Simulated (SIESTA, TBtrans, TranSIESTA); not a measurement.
# Green-function transport: 2 Cu atoms in an In chain (relaxed at zero bias, lead layers held), part 2 of 2

How does 2 Cu atoms in an In chain (relaxed at zero bias, lead layers held) carry current as the voltage rises? The current runs along the third cell vector; the first and last atoms are layers of the leads.

SIESTA 5.4.2, TranSIESTA 5.4.2 and TBtrans 5.4.2; PBE, numerical atomic orbitals (DZP), PseudoDojo norm-conserving files converted to PSML; Green functions with half-infinite leads (the session's first sound run).

So far, transmission at the Fermi level: step 5 (T(E) at 0 V) 1.11; step 7 (bias -0.3 V) 1.02. Also open channels of the lead: step 5 3.00.

In doubt: a PseudoDojo file used here is known to give poor structures and forces, which bears on pressures, cells, forces and phonons.

### 8. The open system under bias, bias -0.6 V

This step: PBE, numerical atomic orbitals (DZP), PseudoDojo norm-conserving files converted to PSML; open system by non-equilibrium Green functions (TranSIESTA 5.4.2).

The bias moves on to -0.6 V from the last converged density.

Contents of DEV.fdf:

```
SystemLabel DEV
NumberOfAtoms 12
NumberOfSpecies 2
%block ChemicalSpeciesLabel
  1 49 In
  2 29 Cu
%endblock ChemicalSpeciesLabel
LatticeConstant 1.0 Ang
%block LatticeVectors
  9.000000 0.000000 0.000000
  0.000000 9.000000 0.000000
  0.000000 0.000000 34.078400
%endblock LatticeVectors
AtomicCoordinatesFormat Ang
%block AtomicCoordinatesAndAtomicSpecies
  4.500000 4.500000 1.475000 1
  4.500000 4.500000 4.425000 1
  4.500000 4.500000 7.375000 1
  4.500000 4.500000 10.315944 1
  4.500000 4.500000 13.350115 1
  4.500000 4.500000 15.912911 2
  4.500000 4.500000 18.165487 2
  4.500000 4.500000 20.728284 1
  4.500000 4.500000 23.762458 1
  4.500000 4.500000 26.703400 1
  4.500000 4.500000 29.653400 1
  4.500000 4.500000 32.603400 1
%endblock AtomicCoordinatesAndAtomicSpecies
XC.Functional GGA
XC.Authors PBE
PAO.BasisSize DZP
PAO.EnergyShift 0.01 Ry
PAO.SplitNorm 0.15
Mesh.Cutoff 300 Ry
ElectronicTemperature 300 K
Spin non-polarized
MaxSCFIterations 120
SCF.MustConverge true
SCF.DM.Tolerance 0.002
SCF.H.Tolerance 0.03 eV
TS.SCF.DM.Tolerance 0.0001
TS.SCF.H.Tolerance 3.675e-04 Ry
SCF.Mixer.Method Pulay
SCF.Mixer.Weight 0.1
SCF.Mixer.History 4
WriteMullikenPop 1
%block kgrid.MonkhorstPack
  1 0 0 0.0
  0 1 0 0.0
  0 0 5 0.0
%endblock kgrid.MonkhorstPack
%block TS.Elecs
  Left
  Right
%endblock TS.Elecs
%block TS.Elec.Left
  HS ELEC.TSHS
  DM-init bulk
  chemical-potential Left
  semi-inf-direction -A3
  electrode-position 1
  bulk true
  Eta 0.0001 eV
  Out-of-core true
  tbt.Out-of-core false
%endblock TS.Elec.Left
%block TS.Elec.Right
  HS ELEC.TSHS
  DM-init bulk
  chemical-potential Right
  semi-inf-direction +A3
  electrode-position end -1
  bulk true
  Eta 0.0001 eV
  Out-of-core true
  tbt.Out-of-core false
%endblock TS.Elec.Right
%block TS.ChemPots
  Left
  Right
%endblock TS.ChemPots
%block TS.ChemPot.Left
  mu V/2
  contour.eq
    begin
      C-Left
      T-Left
    end
%endblock TS.ChemPot.Left
%block TS.Contour.C-Left
  part circle
  from -130.0 eV + V/2 to -10 kT + V/2
  points 40
  method g-legendre
%endblock TS.Contour.C-Left
%block TS.Contour.T-Left
  part tail
  from prev to inf
  points 10
  method g-fermi
%endblock TS.Contour.T-Left
%block TS.ChemPot.Right
  mu -V/2
  contour.eq
    begin
      C-Right
      T-Right
    end
%endblock TS.ChemPot.Right
%block TS.Contour.C-Right
  part circle
  from -130.0 eV - V/2 to -10 kT - V/2
  points 40
  method g-legendre
%endblock TS.Contour.C-Right
%block TS.Contour.T-Right
  part tail
  from prev to inf
  points 10
  method g-fermi
%endblock TS.Contour.T-Right
TS.Elecs.Neglect.Principal true
TS.Contours.Eq.Pole 2.5 eV
%block TS.Contours.nEq
  neq
%endblock TS.Contours.nEq
%block TS.Contour.nEq.neq
  part line
  from -|V|/2 - 5 kT to |V|/2 + 5 kT
  delta 0.02 eV
  method mid-rule
%endblock TS.Contour.nEq.neq
SaveElectrostaticPotential true
DM.UseSaveDM true
SolutionMethod transiesta
TS.Voltage -0.6 eV
TS.SCF.dQ.Converge false
TS.Contours.nEq.Eta 0.005 eV
```

Launch:

```bash
$ OMP_NUM_THREADS=1 mpirun -n 4 siesta DEV.fdf > main.scf-0.6.out
```

Elapsed: 22 s, on 4 MPI ranks of Arm Neoverse V2, shared host; peak memory 1.2 GiB.

Electrostatic, mean over the points within 1.5 Å of the atoms' projections. Potential energy less that at 0 V, bias -0.6 V against z:

```csv
z (Å),"potential energy less that at 0 V, bias -0.6 V (eV)"
0,-0.300
1,-0.301
2,-0.303
3,-0.304
4,-0.306
5,-0.308
6,-0.309
7,-0.306
8,-0.295
9,-0.285
10,-0.320
11,-0.302
12,-0.271
13,-0.266
14,-0.216
15,-0.103
16,-0.0757
17,-0.0190
18,0.0396
19,0.0793
20,0.205
21,0.274
22,0.267
23,0.283
24,0.313
25,0.275
26,0.286
27,0.300
28,0.306
29,0.306
30,0.306
31,0.305
32,0.304
33,0.303
```

The open region is not held to a fixed charge; it ends 0.0032 electron over neutrality, which is small.

### 9. Transmission and current under bias, bias -0.6 V

This step: PBE, numerical atomic orbitals (DZP), PseudoDojo norm-conserving files converted to PSML; open system by non-equilibrium Green functions (TBtrans 5.4.2).

Contents of TBT.fdf:

```
TS.Voltage -0.6 eV
%block TBT.k
  1 0 0 0.0
  0 1 0 0.0
  0 0 1 0.0
%endblock TBT.k
%block TBT.Contour.line
  from -2.0125 eV to 2.0125 eV
  delta 0.025 eV
  method mid-rule
%endblock TBT.Contour.line
TBT.T.Bulk true
TBT.DOS.Gf true
TBT.T.Eig 3
TBT.Elecs.Eta 0.0001 eV
TBT.DOS.A true
TBT.Current.Orb true
%include DEV.fdf
```

Launch:

```bash
$ OMP_NUM_THREADS=1 mpirun -n 4 tbtrans TBT.fdf > main.tbt-0.6.out
```

Wall time 1.5 s (4 MPI ranks); peak memory 0.19 GiB.

One spin; bias -0.6 V; set to 0 where a lead has no channel. Transmission against energy, zero at the mean Fermi level:

```
energy (eV)  transmission
     -2.000             0
     -1.800             0
     -1.600             0
     -1.400             0
     -1.200             0
     -1.000             0
     -0.800         0.984
     -0.650         0.994
     -0.600         0.993
     -0.400         0.980
     -0.200         0.955
      0.000         0.925
      0.200          1.12
      0.250          1.12
      0.400          1.10
      0.600          1.07
      0.800          1.04
      1.000          1.00
      1.200         0.959
      1.400         0.915
      1.600         0.871
      1.800         0.831
      2.000         0.796
```

The current is -45.6 μA for both spins, so I/V is 0.982 G0. TBtrans prints one spin, half of that. By hand: Landauer's sum over the window from -0.3 to 0.3 eV: T at five even points is 0.968, 0.948, 0.925, 1.02, 1.12, Simpson's rule gives a mean of 0.985, and I ≈ 77.48 µS × 0.985 × -0.6 V = -45.8 μA, with sharp Fermi edges.

### 10. The open system under bias, bias -0.9 V

This step: PBE, numerical atomic orbitals (DZP), PseudoDojo norm-conserving files converted to PSML; open system by non-equilibrium Green functions (TranSIESTA 5.4.2).

The bias moves on to -0.9 V from the last converged density.

Changes to DEV.fdf since step 8:

```diff
@@ -135,3 +135,3 @@
 SolutionMethod transiesta
-TS.Voltage -0.6 eV
+TS.Voltage -0.9 eV
 TS.SCF.dQ.Converge false
```

Launch:

```bash
$ OMP_NUM_THREADS=1 mpirun -n 4 siesta DEV.fdf > main.scf-0.9.out
```

Run time: 20 s. Hardware: 4 MPI ranks; peak memory 1.2 GiB.

Electrostatic, mean over the points within 1.5 Å of the atoms' projections. The potential energy less that at 0 V, bias -0.9 V by z:

| z (Å) | potential energy less that at 0 V, bias -0.9 V (eV) |
| --- | --- |
| 0 | -0.450 |
| 1 | -0.452 |
| 2 | -0.455 |
| 3 | -0.457 |
| 4 | -0.460 |
| 5 | -0.463 |
| 6 | -0.465 |
| 7 | -0.460 |
| 8 | -0.444 |
| 9 | -0.428 |
| 10 | -0.483 |
| 11 | -0.455 |
| 12 | -0.396 |
| 13 | -0.384 |
| 14 | -0.307 |
| 15 | -0.153 |
| 16 | -0.123 |
| 17 | -0.0320 |
| 18 | 0.0504 |
| 19 | 0.115 |
| 20 | 0.318 |
| 21 | 0.428 |
| 22 | 0.404 |
| 23 | 0.422 |
| 24 | 0.471 |
| 25 | 0.409 |
| 26 | 0.427 |
| 27 | 0.451 |
| 28 | 0.461 |
| 29 | 0.460 |
| 30 | 0.459 |
| 31 | 0.458 |
| 32 | 0.456 |
| 33 | 0.455 |

The open region is not held to a fixed charge; it ends 0.0024 electron over neutrality, which is small.

### 11. Comparing the runs

The runs compared:

| bias (V) | excess charge of the open region (e) |
| --- | --- |
| -0.9 | 0.0024 |
| -0.6 | 0.00315 |
| -0.3 | 0.00404 |

The runs together. Table of potential energy less that at 0 V by z:

| z (Å) | -0.9 (eV) | -0.6 (eV) | -0.3 (eV) |
| --- | --- | --- | --- |
| 0 | -0.450 | -0.300 | -0.150 |
| 1 | -0.452 | -0.301 | -0.150 |
| 2 | -0.455 | -0.303 | -0.151 |
| 3 | -0.457 | -0.304 | -0.151 |
| 4 | -0.460 | -0.306 | -0.152 |
| 5 | -0.463 | -0.308 | -0.152 |
| 6 | -0.465 | -0.309 | -0.153 |
| 7 | -0.460 | -0.306 | -0.151 |
| 8 | -0.444 | -0.295 | -0.146 |
| 9 | -0.428 | -0.285 | -0.140 |
| 10 | -0.483 | -0.320 | -0.155 |
| 11 | -0.455 | -0.302 | -0.147 |
| 12 | -0.396 | -0.271 | -0.136 |
| 13 | -0.384 | -0.266 | -0.137 |
| 14 | -0.307 | -0.216 | -0.112 |
| 15 | -0.153 | -0.103 | -0.0519 |
| 16 | -0.123 | -0.0757 | -0.0344 |
| 17 | -0.0320 | -0.0190 | -0.00761 |
| 18 | 0.0504 | 0.0396 | 0.0227 |
| 19 | 0.115 | 0.0793 | 0.0397 |
| 20 | 0.318 | 0.205 | 0.0973 |
| 21 | 0.428 | 0.274 | 0.130 |
| 22 | 0.404 | 0.267 | 0.130 |
| 23 | 0.422 | 0.283 | 0.139 |
| 24 | 0.471 | 0.313 | 0.153 |
| 25 | 0.409 | 0.275 | 0.137 |
| 26 | 0.427 | 0.286 | 0.143 |
| 27 | 0.451 | 0.300 | 0.150 |
| 28 | 0.461 | 0.306 | 0.152 |
| 29 | 0.460 | 0.306 | 0.152 |
| 30 | 0.459 | 0.306 | 0.152 |
| 31 | 0.458 | 0.305 | 0.152 |
| 32 | 0.456 | 0.304 | 0.151 |
| 33 | 0.455 | 0.303 | 0.151 |

### 12. Transmission and current under bias, bias -0.9 V

This step: PBE, numerical atomic orbitals (DZP), PseudoDojo norm-conserving files converted to PSML; open system by non-equilibrium Green functions (TBtrans 5.4.2).

Changes to TBT.fdf since step 9:

```diff
@@ -1,2 +1,2 @@
-TS.Voltage -0.6 eV
+TS.Voltage -0.9 eV
 %block TBT.k
```

Launch:

```bash
$ OMP_NUM_THREADS=1 mpirun -n 4 tbtrans TBT.fdf > main.tbt-0.9.out
```

It took 1.4 s on 4 MPI ranks; peak memory 0.2 GiB.

One spin; bias -0.9 V; set to 0 where a lead has no channel. Transmission against energy, zero at the mean Fermi level:

| energy (eV) | transmission |
| --- | --- |
| -2.000 | 0 |
| -1.900 | 0 |
| -1.800 | 0 |
| -1.700 | 6.8e-4 |
| -1.600 | 0.0712 |
| -1.525 | 0.117 |
| -1.500 | 0.100 |
| -1.400 | 0.00228 |
| -1.300 | 4.0e-5 |
| -1.200 | 4.9e-5 |
| -1.100 | 0 |
| -1.000 | 0 |
| -0.900 | 0 |
| -0.800 | 0.849 |
| -0.700 | 0.969 |
| -0.600 | 0.990 |
| -0.550 | 0.991 |
| -0.500 | 0.991 |
| -0.400 | 0.984 |
| -0.300 | 0.973 |
| -0.200 | 0.959 |
| -0.100 | 0.944 |
| 0.000 | 0.927 |
| 0.100 | 0.910 |
| 0.200 | 0.892 |
| 0.300 | 1.03 |
| 0.375 | 1.14 |
| 0.400 | 1.14 |
| 0.500 | 1.12 |
| 0.600 | 1.09 |
| 0.700 | 1.07 |
| 0.800 | 1.05 |
| 0.900 | 1.03 |
| 1.000 | 1.01 |
| 1.100 | 0.983 |
| 1.200 | 0.960 |
| 1.300 | 0.937 |
| 1.400 | 0.914 |
| 1.500 | 0.892 |
| 1.600 | 0.871 |
| 1.700 | 0.850 |
| 1.800 | 0.831 |
| 1.900 | 0.813 |
| 2.000 | 0.795 |

The current is -67.7 μA for both spins, so I/V is 0.971 G0. TBtrans prints one spin, half of that.

### 13. Comparing the runs

The runs compared:

| bias (V) | current (A, both spins) |
| --- | --- |
| -0.9 | -6.77e-5 |
| -0.6 | -4.56e-5 |
| -0.3 | -2.38e-5 |

The runs together. Table of transmission by energy, zero at the mean Fermi level:

```csv
energy (eV),-0.9,-0.6,-0.3
-2.000,0,0,0
-1.800,0,0,0
-1.600,0.0712,0,0
-1.525,0.117,9.4e-5,0
-1.400,0.00228,0,0
-1.200,4.9e-5,0,0
-1.000,0,0,0.975
-0.800,0.849,0.984,0.997
-0.600,0.990,0.993,0.993
-0.550,0.991,0.991,0.990
-0.400,0.984,0.980,0.977
-0.200,0.959,0.955,0.953
0.000,0.927,0.925,1.02
0.100,0.910,0.908,1.12
0.200,0.892,1.12,1.11
0.250,0.884,1.12,1.10
0.375,1.14,1.11,1.09
0.400,1.14,1.10,1.09
0.600,1.09,1.07,1.06
0.800,1.05,1.04,1.04
1.000,1.01,1.00,1.00
1.200,0.960,0.959,0.960
1.400,0.914,0.915,0.916
1.600,0.871,0.871,0.872
1.800,0.831,0.831,0.832
2.000,0.795,0.796,0.797
```

### 14. The I-V curve

This step: PBE, numerical atomic orbitals (DZP), PseudoDojo norm-conserving files converted to PSML; open system by non-equilibrium Green functions (SIESTA post-processed).

The currents of all voltages are gathered, beside the estimate that a fixed zero-bias T(E) would give.

Current through one cell, both spins against bias:

```csv
bias (V),self-consistent (μA),from the zero-bias transmission (μA)
0.000,0,0
-0.300,-23.8,-25.3
-0.600,-45.6,-49.4
-0.900,-67.7,-73.2
```

### 15. What came out

| Item | Value |
| --- | --- |
| conductance, first run | 1.11 G₀ |
| largest force component left on a free atom in the relaxation shown, at its settings | 0.0160 eV/Å |
| current at -0.9 V, first run | -67.7 μA |

In words: The junction conducts 1.11 G0 at zero bias and carries -67.7 μA at -0.9 V. The junction passes 37 % of what the lead's channels allow. At -0.9 V the self-consistent current is 0.92 times what the zero-bias transmission gives. The leads are evenly spaced chains of single atoms, an idealisation: real ones can dimerise or buckle, and some carry moments. Of the session's 16 records, 5 are not shown: repeated electrode runs and relaxations, cycles of the same form as earlier ones, some side tests of settings, or summaries that rest on unsound runs.

[Logs are printed without paths, hosts, clocks, repeated set-up lines and the standing remarks that a program may print on its own settings, such as how far it seeks lower states.]

[Hosts, paths, dates, database ids (printed as entryN), source tags and the programs' standing remarks are cut or masked in the printed files.]
